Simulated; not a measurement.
# Converging the field response of a SrHfO3 (001), SrO faces film, part 3 of 3

Aim: a convergence study of the equivalent conductor thickness of a SrHfO3 (001), SrO faces film, with the cost of each setting.

Plane-wave DFT, PBE, built-in PAW (the session's first sound run).

So far, equivalent conductor thickness p/(ε₀AE) (Å): step 2 (run, setting first choice) 9.29; step 15 (single point, box 26.2 Å (run 7)) 9.34; step 16 (single point, box 26.2 Å (run 8)) 9.33; step 17 (run, box 26.2 Å (run 4)) 9.29; step 18 (run, box 26.2 Å (run 5)) 9.29.

### 19. Run, box 26.2 Å (run 6)

This step: plane-wave DFT, LDA, built-in PAW.

input.yaml reads:

```yaml
crystal:
  lattice:
    - [4.08, 0.0, 0.0]
    - [0.0, 4.08, 0.0]
    - [0.0, 0.0, 26.16]
  atoms:
    - { symbol: Sr, position: [0.0, 0.0, 0.3440366972] }
    - { symbol: O, position: [0.5, 0.5, 0.3440366972] }
    - { symbol: Hf, position: [0.5, 0.5, 0.4220183486] }
    - { symbol: O, position: [0.0, 0.5, 0.4220183486] }
    - { symbol: O, position: [0.5, 0.0, 0.4220183486] }
    - { symbol: Sr, position: [0.0, 0.0, 0.5] }
    - { symbol: O, position: [0.5, 0.5, 0.5] }
    - { symbol: Hf, position: [0.5, 0.5, 0.5779816514] }
    - { symbol: O, position: [0.0, 0.5, 0.5779816514] }
    - { symbol: O, position: [0.5, 0.0, 0.5779816514] }
    - { symbol: Sr, position: [0.0, 0.0, 0.6559633028] }
    - { symbol: O, position: [0.5, 0.5, 0.6559633028] }
kpoints:
  mp_grid: { grid: [6, 6, 1] }
hamiltonian:
  xc: lda
scf:
  occupations: { method: fixed }
  convergence: { dr2_threshold: 1.0e-10 }
efield:
  axis: 3
  dipole_correction: true
  ramp_position: 0.97
  ramp_width: 0.06
  amplitude: 0.1
output:
  write_potential: true
  write_density: true
  volumetric_format: npy
```

Started as:

```
$ dft run input.yaml --threads 2 --pin off --max-ram 3072MiB --backend cpu --events-out ev --progress --plain --runs-dir out
```

Numbers of over 12 decimals in the logs are rounded to 6 here.

The log of the run:

```text
[...]
Crystal: 12 atoms, lattice volume = 435.470 Å³
Basis set: ecut = 420 eV, 8519 PW (Γ)
Bands: 75, of which v1, the nominal top of the filled ones, is band 62 counted from 1 (61 counted from 0)
Symmetry: 8 space group operations
k-points: 10 of 36
[...]
k-point 0: bands = [... 58 lower, 1.5912, 1.5912, 1.7728, 1.7728, 3.9884, 4.4213, 5.2918, 5.7006, ... 9 higher]
  k-point 1: bands = [... 58 lower, 1.2895, 1.4694, 1.6954, 1.7261, 4.2239, 4.6522, 5.5525, 6.2063, ... 9 higher]
  k-point 2: bands = [... 58 lower, 1.3183, 1.5902, 1.6429, 1.7241, 4.8621, 5.2798, 6.2862, 6.5822, ... 9 higher]
  k-point 9: bands = [... 58 lower, 1.7546, 1.7789, 1.7789, 1.8461, 6.5672, 6.5672, 6.8053, 6.8053, ... 9 higher]
[key lines of the parts left out:]
SCF converged after 16 iterations
Free energy (F): -45193.224590 eV
Fermi energy:    1.846075 eV
Dipole field:    D = 0.035291 V/Å  (p = 0.084930 e·Å, saw-weighted, corrected)
```

Elapsed: 36 s, on 2 threads of Intel Xeon at 2.10GHz (Emerald Rapids), shared host; peak memory 0.87 GiB.

The dipole corresponds to a conductor 9.232 Å thick, -0.61 % from the first choice, at 0.80 times its CPU time.

### 20. Run, box 26.2 Å (run 7)

This step: plane-wave DFT, PBE, norm-conserving.

input.yaml, as its differences from that of step 19:

```diff
@@ -21,3 +21,4 @@
 hamiltonian:
-  xc: lda
+  xc: pbe
+  pseudopotentials: { kind: nc }
 scf:
```

The log of the run:

```text
[...]
Crystal: 12 atoms, lattice volume = 435.470 Å³
Basis set: ecut = 1240 eV, 43251 PW (Γ)
Bands: 75, of which v1, the nominal top of the filled ones, is band 62 counted from 1 (61 counted from 0)
Symmetry: 8 space group operations
k-points: 10 of 36
[...]
k-point 0: bands = [... 58 lower, 2.0832, 2.0832, 2.2632, 2.2632, 4.3088, 4.7695, 5.4818, 6.3626, ... 9 higher]
  k-point 1: bands = [... 58 lower, 1.7945, 1.9661, 2.1879, 2.2153, 4.5379, 4.9948, 5.7362, 6.7137, ... 9 higher]
  k-point 2: bands = [... 58 lower, 1.8175, 2.0839, 2.1315, 2.2143, 5.1842, 5.6238, 6.4602, 7.0879, ... 9 higher]
  k-point 9: bands = [... 58 lower, 2.2344, 2.2683, 2.2683, 2.3264, 7.0781, 7.0781, 7.3192, 7.3192, ... 9 higher]
[key lines of the parts left out:]
SCF converged after 16 iterations
Free energy (F): -20543.061229 eV
Fermi energy:    2.326442 eV
Dipole field:    D = 0.035493 V/Å  (p = 0.085415 e·Å, saw-weighted, corrected)
```

Wall time 2.6 min (2 threads); peak memory 2.4 GiB; 4.8 min of CPU time.

The dipole corresponds to a conductor 9.285 Å thick, -0.04 % from the first choice, at 3.6 times its CPU time.

### 21. Run, box 26.2 Å (run 8)

This step: plane-wave DFT, PBE, JTH PAW.

input.yaml, as its differences from that of step 20:

```diff
@@ -22,3 +22,3 @@
   xc: pbe
-  pseudopotentials: { kind: nc }
+  pseudopotentials: { kind: paw, source: jth }
 scf:
```

The log of the run:

```text
[...]
k-point 0: bands = [... 44 lower, 1.3853, 1.3900, 1.5685, 1.5685, 3.6883, 4.1548, 4.8616, 5.7399, ... 8 higher]
  k-point 1: bands = [... 44 lower, 1.1700, 1.2758, 1.4974, 1.5543, 3.9179, 4.3809, 5.1160, 6.0960, ... 8 higher]
  k-point 2: bands = [... 44 lower, 1.1401, 1.3949, 1.5098, 1.5706, 4.5654, 5.0113, 5.8402, 6.4745, ... 8 higher]
  k-point 9: bands = [... 44 lower, 1.6418, 1.6722, 1.6722, 1.7352, 6.4656, 6.4656, 6.7101, 6.7101, ... 8 higher]
[key lines of the parts left out:]
SCF converged after 15 iterations
Free energy (F): -33558.905847 eV
Fermi energy:    1.735185 eV
Dipole field:    D = 0.035300 V/Å  (p = 0.084951 e·Å, saw-weighted, corrected)
```

Run time: 3.7 min. Hardware: 2 threads; peak memory 2.5 GiB.

The dipole corresponds to a conductor 9.234 Å thick, -0.59 % from the first choice, at 3.6 times its CPU time.

### 22. The series together

Times are for 2 threads of Intel Xeon at 2.10GHz (Emerald Rapids), shared host. Results by setting:

| no. | setting | equivalent conductor thickness p/(ε₀AE) (Å) | time | memory (GiB) |
| --- | --- | --- | --- | --- |
| 1 | first choice | 9.289 | 49 s | 0.89 |
| 2 | cutoff 250 eV | 9.328 | 18 s | 0.55 |
| 3 | cutoff 330 eV | 9.285 | 31 s | 0.70 |
| 4 | cutoff 600 eV | 9.286 | 92 s | 1.3 |
| 5 | mesh 1x1 | 11.37 | 12 s | 0.46 |
| 6 | mesh 2x2 | 9.538 | 20 s | 0.72 |
| 7 | mesh 3x3 | 9.311 | 14 s | 0.69 |
| 8 | mesh 12x12 | 9.290 | 1.9 min | 1.3 |
| 9 | vacuum 10 Å | 9.216 | 28 s | 0.70 |
| 10 | vacuum 14 Å | 9.282 | 36 s | 0.8 |
| 11 | vacuum 26 Å | 9.285 | 73 s | 1.1 |
| 12 | field 0.005 V/Å | 9.283 | 41 s | 0.89 |
| 13 | field 0.03 V/Å | 9.284 | 43 s | 0.90 |
| 14 | field 0.3 V/Å | 9.342 | 38 s | 0.90 |
| 15 | SCF threshold 1e-04 eV | 9.331 | 31 s | 0.89 |
| 16 | SCF threshold 1e-06 eV | 9.291 | 34 s | 0.89 |
| 17 | SCF threshold 1e-08 eV | 9.290 | 34 s | 0.89 |
| 18 | LDA, built-in PAW (420 eV) | 9.232 | 36 s | 0.87 |
| 19 | PBE, norm-conserving (1240 eV) | 9.285 | 2.6 min | 2.4 |
| 20 | PBE, JTH PAW (1380 eV) | 9.234 | 3.7 min | 2.5 |

### 23. Outcome

```json
{"equivalent conductor thickness, first choice": "9.289 Å", "equivalent conductor thickness, cutoff 600 eV": "9.286 Å", "equivalent conductor thickness, mesh 1x1": "11.37 Å", "equivalent conductor thickness, mesh 2x2": "9.538 Å", "equivalent conductor thickness, vacuum 26 Å": "9.285 Å", "equivalent conductor thickness, LDA, built-in PAW (420 eV)": "9.232 Å"}
```

What this shows: The first choice gives 9.29 Å. Numerical settings off by more than 1 % against it: mesh 1x1 (+22.4 %) and mesh 2x2 (+2.7 %). The cheapest single change that stays within 0.5 % is mesh 3x3, at 28 % of the CPU time. Functionals and files move it by -0.6 % (LDA, built-in PAW (420 eV)), under 0.1 % (PBE, norm-conserving (1240 eV)) and -0.6 % (PBE, JTH PAW (1380 eV)). The film is symmetric and its atoms are held, so the dipole is the electronic response to the field alone. Times of a few seconds on a shared host rank the settings only roughly. In 1 run of the series (vacuum 10 Å) the program warns that electrons reach the sawtooth's ramp, which makes dipole and work function less sure.

[Logs are printed without paths, hosts, clocks, repeated set-up lines and the standing remarks that a program may print on its own settings, such as how far it seeks lower states.]

[Hosts, paths, dates, database ids (printed as entryN), source tags and the programs' standing remarks are cut or masked in the printed files.]

[Maps of the electrostatic potential energy from the program leave out the sawtooth potential of an applied field or a dipole correction, so their vacuum need not be flat; planar profiles and work functions include it.]
